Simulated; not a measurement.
# Rh(111) / 1 × (1 Pt(111), 1 Rh(111)) / Rh(111): do interface resistances add?, part 2 of 2

Wanted: transmission through repeats of Rh(111) / 1 × (1 Pt(111), 1 Rh(111)) / Rh(111).

unnamed code; plane-wave DFT, PBE, PAW files; ballistic transport by layer matching (Landauer), zero bias.

So far, transmission per spin nearest the Fermi level: step 2 (with 1 film) 1.35; step 3 (11 atoms, bilayers 2) 1.29.

## 4. With 4 films, k-mesh 16×16×1, bilayers 4

The stack now holds 4 films; the k-mesh follows the cell, and the energies span -0.27 to 0.27 eV.

System of this step: Rh(111) / 4 × (1 Pt(111), 1 Rh(111)) / Rh(111). The cell holds 15 atoms: 11 Rh and 4 Pt. Cell: a = 2.689 Å, b = 2.689 Å, c = 33.784 Å, α = 90.0°, β = 90.0°, γ = 120.0°. It derives from Rh and Pt. Regions: lead, 8 atoms (8 Rh); films, 7 atoms (4 Pt and 3 Rh). The structure is stacked along c, and the current runs across the ab planes.

input.yaml

```yaml
crystal:
  lattice:
    - [2.6891977995, 0.0, 0.0]
    - [-1.3445988998, 2.3289136102, 0.0]
    - [0.0, 0.0, 33.7841244384]
  atoms:
    - { symbol: Rh, position: [0.0, 0.0, 0.0324963403] }
    - { symbol: Rh, position: [0.3333333333, 0.6666666667, 0.0974890209] }
    - { symbol: Rh, position: [0.6666666667, 0.3333333333, 0.1624817015] }
    - { symbol: Rh, position: [0.0, 0.0, 0.2274743821] }
    - { symbol: Pt, position: [0.3333333333, 0.6666666667, 0.2956057866] }
    - { symbol: Rh, position: [0.6666666667, 0.3333333333, 0.363737191] }
    - { symbol: Pt, position: [0.0, 0.0, 0.4318685955] }
    - { symbol: Rh, position: [0.3333333333, 0.6666666667, 0.5] }
    - { symbol: Pt, position: [0.6666666667, 0.3333333333, 0.5681314045] }
    - { symbol: Rh, position: [0.0, 0.0, 0.636262809] }
    - { symbol: Pt, position: [0.3333333333, 0.6666666667, 0.7043942134] }
    - { symbol: Rh, position: [0.6666666667, 0.3333333333, 0.7725256179] }
    - { symbol: Rh, position: [0.0, 0.0, 0.8375182985] }
    - { symbol: Rh, position: [0.3333333333, 0.6666666667, 0.9025109791] }
    - { symbol: Rh, position: [0.6666666667, 0.3333333333, 0.9675036597] }
kpoints:
  mp_grid: { grid: [16, 16, 1] }
hamiltonian:
  xc: pbe
scf:
  occupations: { method: fermi_dirac, width: 0.1 }
output:
  transmission:
    leads: [[0, 1]]
    kmesh: [32, 32]
    e_range: [-0.27, 0.27]
    de: 0.036
  write_potential: true
  write_density: true
  volumetric_format: npy
```

Launch:

```console
$ dft run input.yaml --threads 4 --pin off --max-ram 8192MiB --backend cpu --events-out ev --progress --plain --runs-dir out
```

Numbers of over 12 decimals in the logs are rounded to 6 here.

The program printed:

```text
[...]
Crystal: 15 atoms, lattice volume = 211.587 Å³
Basis set: ecut = 420 eV, 4199 PW (Γ)
Bands: 156, of which v1, the nominal top of the filled ones, is band 130 counted from 1 (129 counted from 0)
Symmetry: 12 space group operations
[...]
k-points: 30 of 256
[...]
--- Transmission ---
  basis      : 55 plane waves across, 61 finite elements along
  points     : 102, standing for a mesh of 32 x 32
[...]
filled         : 14.5 meV under the level at which it is neutral
    channels       : 1.792969e0 a spin
[...]
slowest decay  : 0.0726 /Å at (0.4062, 0.1875)
  junction   : crystal 0 to crystal 0, 0.70 to 32.29 Å
    transmission   : 1.323125e0 a spin
[...]
resistance     : 1.7469e-4 Ω µm² beyond half of each lead's own
[key lines of the parts left out:]
SCF converged after 9 iterations
Free energy (F): -120523.966791 eV
Fermi energy:    22.707281 eV
```

Elapsed: 2.2 min, on 4 threads of Arm Neoverse V1, shared host; peak memory 1.3 GiB.

Numbers from this step:

```
free energy                                                                : -120523.9668 eV
energy at zero smearing                                                    : -120523.6040 eV
Fermi energy                                                               : 22.71 eV
step of the lead's potential                                               : 9.2 meV
estimated errors of the lead's conductance                                 : 0, 3, 0.3 % (band edges, k-mesh, distance from neutral)
lead conductance per cell                                                  : 1.797 G₀
junction conductance per cell                                              : 1.294 G₀
estimated errors of the junction's conductance                             : 0.6, 0.3, 2.1, 5.2, 0.3 % (energy step, band edges, k-mesh, leads' steps, distance from neutral)
area resistance that the stack adds (contact term taken off, spin by spin) : 0.1747 fΩ m²
```

Per spin. Transmission, zone mean against energy, zero at the Fermi level:

```tsv
energy (eV)	transmission, zone mean
-0.270	1.24
-0.234	1.25
-0.198	1.28
-0.162	1.26
-0.126	1.29
-0.090	1.29
-0.054	1.29
-0.018	1.29
0.018	1.32
0.054	1.28
0.090	1.22
0.126	1.12
0.162	1.10
0.198	1.04
0.234	0.948
0.270	0.899
```

The conductance of the junction is 1.6e15 S/m², 0.20 % under the 1.6e15 S/m² of the last finished run, within the error estimates, leads' steps apart, of 2.2 and 2.1 %.

## 5. With 6 films, k-mesh 16×16×1, bilayers 6

The stack now holds 6 films; the k-mesh follows the cell, and the energies span -0.27 to 0.27 eV.

System of this step: Rh(111) / 6 × (1 Pt(111), 1 Rh(111)) / Rh(111). The cell holds 19 atoms: 13 Rh and 6 Pt. Its edges and angles: a = 2.689 Å, b = 2.689 Å, c = 43.019 Å, α = 91.8°, β = 88.2°, γ = 120.0°. It derives from Rh and Pt. Regions: lead, 8 atoms (8 Rh); films, 11 atoms (6 Pt and 5 Rh). The structure is stacked along c, and the current runs across the ab planes.

input.yaml

```yaml
crystal:
  lattice:
    - [2.6891977995, 0.0, 0.0]
    - [-1.3445988998, 2.3289136102, 0.0]
    - [1.3445988998, -0.7763045367, 42.9911638269]
  atoms:
    - { symbol: Rh, position: [0.991487705, 0.008512295, 0.0255368849] }
    - { symbol: Rh, position: [0.3077964484, 0.6922035516, 0.0766106548] }
    - { symbol: Rh, position: [0.6241051918, 0.3758948082, 0.1276844247] }
    - { symbol: Rh, position: [0.9404139351, 0.0595860649, 0.1787581946] }
    - { symbol: Pt, position: [0.2559005015, 0.7440994985, 0.2322984955] }
    - { symbol: Rh, position: [0.5713870679, 0.4286129321, 0.2858387964] }
    - { symbol: Pt, position: [0.8868736342, 0.1131263658, 0.3393790973] }
    - { symbol: Rh, position: [0.2023602006, 0.7976397994, 0.3929193982] }
    - { symbol: Pt, position: [0.517846767, 0.482153233, 0.4464596991] }
    - { symbol: Rh, position: [0.8333333333, 0.1666666667, 0.5] }
    - { symbol: Pt, position: [0.1488198997, 0.8511801003, 0.5535403009] }
    - { symbol: Rh, position: [0.4643064661, 0.5356935339, 0.6070806018] }
    - { symbol: Pt, position: [0.7797930324, 0.2202069676, 0.6606209027] }
    - { symbol: Rh, position: [0.0952795988, 0.9047204012, 0.7141612036] }
    - { symbol: Pt, position: [0.4107661652, 0.5892338348, 0.7677015045] }
    - { symbol: Rh, position: [0.7262527315, 0.2737472685, 0.8212418054] }
    - { symbol: Rh, position: [0.0425614749, 0.9574385251, 0.8723155753] }
    - { symbol: Rh, position: [0.3588702183, 0.6411297817, 0.9233893452] }
    - { symbol: Rh, position: [0.6751789616, 0.3248210384, 0.9744631151] }
kpoints:
  mp_grid: { grid: [16, 16, 1] }
hamiltonian:
  xc: pbe
scf:
  occupations: { method: fermi_dirac, width: 0.1 }
output:
  transmission:
    leads: [[0, 1]]
    kmesh: [32, 32]
    e_range: [-0.27, 0.27]
    de: 0.036
  write_potential: true
  write_density: true
  volumetric_format: npy
```

The program printed:

```text
[...]
Crystal: 19 atoms, lattice volume = 269.250 Å³
Basis set: ecut = 420 eV, 5345 PW (Γ)
Bands: 198, of which v1, the nominal top of the filled ones, is band 165 counted from 1 (164 counted from 0)
Symmetry: 4 space group operations
k-points: 73 of 256
[...]
--- Transmission ---
  basis      : 55 plane waves across, 78 finite elements along
  points     : 273, standing for a mesh of 32 x 32
[...]
filled         : 12.1 meV under the level at which it is neutral
    channels       : 1.792969e0 a spin
[...]
slowest decay  : 0.0676 /Å at (0.4062, 0.1875)
  junction   : crystal 0 to crystal 0, 0.70 to 41.49 Å
    transmission   : 1.288452e0 a spin
[...]
resistance     : 1.8379e-4 Ω µm² beyond half of each lead's own
[key lines of the parts left out:]
SCF converged after 10 iterations
Free energy (F): -158375.752553 eV
Fermi energy:    22.767237 eV
```

Elapsed: 6.9 min, on 4 threads; peak memory 2.9 GiB.

This step gave:

```yaml
free_energy: -158375.7526 eV
energy_at_zero_smearing: -158375.2769 eV
fermi_energy: 22.77 eV
step_of_the_lead_s_potential: 9.1 meV
lead_conductance_per_cell: 1.798 G₀
conductance_of_the_junction: 1.58e15 S/m²
junction_conductance_per_cell: 1.276 G₀
estimated_errors_of_the_junction_s_conductance: 0.5, 1.2, 2, 8.3, 0.6 % (energy step, band edges, k-mesh, leads' steps, distance from neutral)
area_resistance_that_the_stack_adds_contact_term_taken_off_spin_by_spin: 0.1838 fΩ m²
```

Per spin. Table of transmission, zone mean by energy, zero at the Fermi level:

```tsv
energy (eV)	transmission, zone mean
-0.270	1.23
-0.234	1.26
-0.198	1.27
-0.162	1.27
-0.126	1.29
-0.090	1.29
-0.054	1.28
-0.018	1.29
0.018	1.29
0.054	1.22
0.090	1.23
0.126	1.14
0.162	1.06
0.198	1.01
0.234	0.904
0.270	0.868
```

The conductance of the junction is 1.6e15 S/m², 1.4 % under the 1.6e15 S/m² of the last finished run, within the error estimates, leads' steps apart, of 2.1 and 2 %.

## 6. With 8 films, k-mesh 16×16×1, bilayers 8

The stack now holds 8 films; the k-mesh follows the cell, and the energies span -0.27 to 0.27 eV.

System of this step: Rh(111) / 8 × (1 Pt(111), 1 Rh(111)) / Rh(111). The cell holds 23 atoms: 15 Rh and 8 Pt. Cell: a = 2.689 Å, b = 2.689 Å, c = 52.221 Å, α = 88.5°, β = 91.5°, γ = 120.0°. It derives from Rh and Pt. Regions: lead, 8 atoms (8 Rh); films, 15 atoms (8 Pt and 7 Rh). The structure is stacked along c, and the current runs across the ab planes.

input.yaml

```yaml
crystal:
  lattice:
    - [2.6891977995, 0.0, 0.0]
    - [-1.3445988998, 2.3289136102, 0.0]
    - [-1.3445988998, 0.7763045367, 52.1982032155]
  atoms:
    - { symbol: Rh, position: [0.0070108442, 0.9929891558, 0.0210325325] }
    - { symbol: Rh, position: [0.3543658658, 0.6456341342, 0.0630975974] }
    - { symbol: Rh, position: [0.7017208875, 0.2982791125, 0.1051626624] }
    - { symbol: Rh, position: [0.0490759091, 0.9509240909, 0.1472277273] }
    - { symbol: Pt, position: [0.3971080871, 0.6028919129, 0.1913242614] }
    - { symbol: Rh, position: [0.7451402652, 0.2548597348, 0.2354207955] }
    - { symbol: Pt, position: [0.0931724432, 0.9068275568, 0.2795173296] }
    - { symbol: Rh, position: [0.4412046212, 0.5587953788, 0.3236138637] }
    - { symbol: Pt, position: [0.7892367993, 0.2107632007, 0.3677103978] }
    - { symbol: Rh, position: [0.1372689773, 0.8627310227, 0.4118069318] }
    - { symbol: Pt, position: [0.4853011553, 0.5146988447, 0.4559034659] }
    - { symbol: Rh, position: [0.8333333333, 0.1666666667, 0.5] }
    - { symbol: Pt, position: [0.1813655114, 0.8186344886, 0.5440965341] }
    - { symbol: Rh, position: [0.5293976894, 0.4706023106, 0.5881930682] }
    - { symbol: Pt, position: [0.8774298674, 0.1225701326, 0.6322896022] }
    - { symbol: Rh, position: [0.2254620454, 0.7745379546, 0.6763861363] }
    - { symbol: Pt, position: [0.5734942235, 0.4265057765, 0.7204826704] }
    - { symbol: Rh, position: [0.9215264015, 0.0784735985, 0.7645792045] }
    - { symbol: Pt, position: [0.2695585795, 0.7304414205, 0.8086757386] }
    - { symbol: Rh, position: [0.6175907576, 0.3824092424, 0.8527722727] }
    - { symbol: Rh, position: [0.9649457792, 0.0350542208, 0.8948373376] }
    - { symbol: Rh, position: [0.3123008009, 0.6876991991, 0.9369024026] }
    - { symbol: Rh, position: [0.6596558225, 0.3403441775, 0.9789674675] }
kpoints:
  mp_grid: { grid: [16, 16, 1] }
hamiltonian:
  xc: pbe
scf:
  occupations: { method: fermi_dirac, width: 0.1 }
output:
  transmission:
    leads: [[0, 1]]
    kmesh: [32, 32]
    e_range: [-0.27, 0.27]
    de: 0.036
  write_potential: true
  write_density: true
  volumetric_format: npy
```

The program printed:

```text
[...]
Crystal: 23 atoms, lattice volume = 326.913 Å³
Basis set: ecut = 420 eV, 6493 PW (Γ)
Bands: 240, of which v1, the nominal top of the filled ones, is band 200 counted from 1 (199 counted from 0)
Symmetry: 4 space group operations
k-points: 73 of 256
[...]
--- Transmission ---
  basis      : 55 plane waves across, 94 finite elements along
  points     : 273, standing for a mesh of 32 x 32
[...]
filled         : 11.8 meV under the level at which it is neutral
    channels       : 1.792969e0 a spin
[...]
slowest decay  : 0.0668 /Å at (0.4062, 0.1875)
  junction   : crystal 0 to crystal 0, 0.70 to 50.70 Å
    transmission   : 1.262474e0 a spin
[...]
resistance     : 1.8783e-4 Ω µm² beyond half of each lead's own
[key lines of the parts left out:]
SCF converged after 10 iterations
Free energy (F): -196227.548277 eV
Fermi energy:    22.804806 eV
```

It took 9.3 min on 4 threads; peak memory 4.2 GiB.

This step gave:

| Property | Result |
| --- | --- |
| free energy | -196227.5483 eV |
| energy at zero smearing | -196226.9675 eV |
| Fermi energy | 22.80 eV |
| conductance of the junction | 1.57e15 S/m² |
| junction conductance per cell | 1.268 G₀ |
| estimated errors of the junction's conductance | 0.2, 1.6, 2.1, 9.3, 0.4 % (energy step, band edges, k-mesh, leads' steps, distance from neutral) |
| area resistance that the stack adds (contact term taken off, spin by spin) | 0.1878 fΩ m² |

Per spin. Table of transmission, zone mean by energy, zero at the Fermi level:

```tsv
energy (eV)	transmission, zone mean
-0.270	1.22
-0.234	1.27
-0.198	1.24
-0.162	1.26
-0.126	1.27
-0.090	1.28
-0.054	1.28
-0.018	1.30
0.018	1.26
0.054	1.24
0.090	1.18
0.126	1.14
0.162	1.04
0.198	1.01
0.234	0.891
0.270	0.870
```

The conductance of the junction is 1.6e15 S/m², 0.63 % under the 1.6e15 S/m² of the last finished run, within the error estimates, leads' steps apart, of 2 and 2.1 %.

## 7. The ladder

Times are for 4 threads of Arm Neoverse V1, shared host. The series side by side:

```tsv
no.	bilayers	area resistance that the stack adds (contact term taken off, spin by spin) (fΩ m²)	conductance of the junction (S/m²)	time	memory (GiB)
1	1	0.1496	1.67e15	2.1 min	0.82
2	2	0.1738	1.60e15	3.3 min	1.2
3	4	0.1747	1.60e15	2.2 min	1.3
4	6	0.1838	1.58e15	6.9 min	2.9
5	8	0.1878	1.57e15	9.3 min	4.2
```

## 8. Summary of results

| Item | Value |
| --- | --- |
| area resistance, 1 film | 0.150 fΩ m² |
| area resistance, 2 films | 0.174 fΩ m² |
| area resistance, 4 films | 0.175 fΩ m² |
| area resistance, 6 films | 0.184 fΩ m² |
| area resistance, 8 films | 0.188 fΩ m² |

The stack adds 0.15 fΩ m² with 1 film and 0.19 fΩ m² with 8. From 2 films on no step exceeds the two runs' error estimates together, so further interfaces add little that these runs resolve. Atoms sit on ideal sites and aren't relaxed. Spin-orbit coupling is left out, which matters for Pt. Pt(111) is compressed by 3.0 % in plane to fit Rh(111), at its own atomic volume. 1 further run is left out: refused by the program, or repeats without effect or without named leads.

[Logs are printed without paths, hosts, clocks, repeated set-up lines and the standing remarks that a program may print on its own settings, such as how far it seeks lower states.]

[Hosts, paths, dates, database ids (printed as entryN), source tags and the programs' standing remarks are cut or masked in the printed files.]
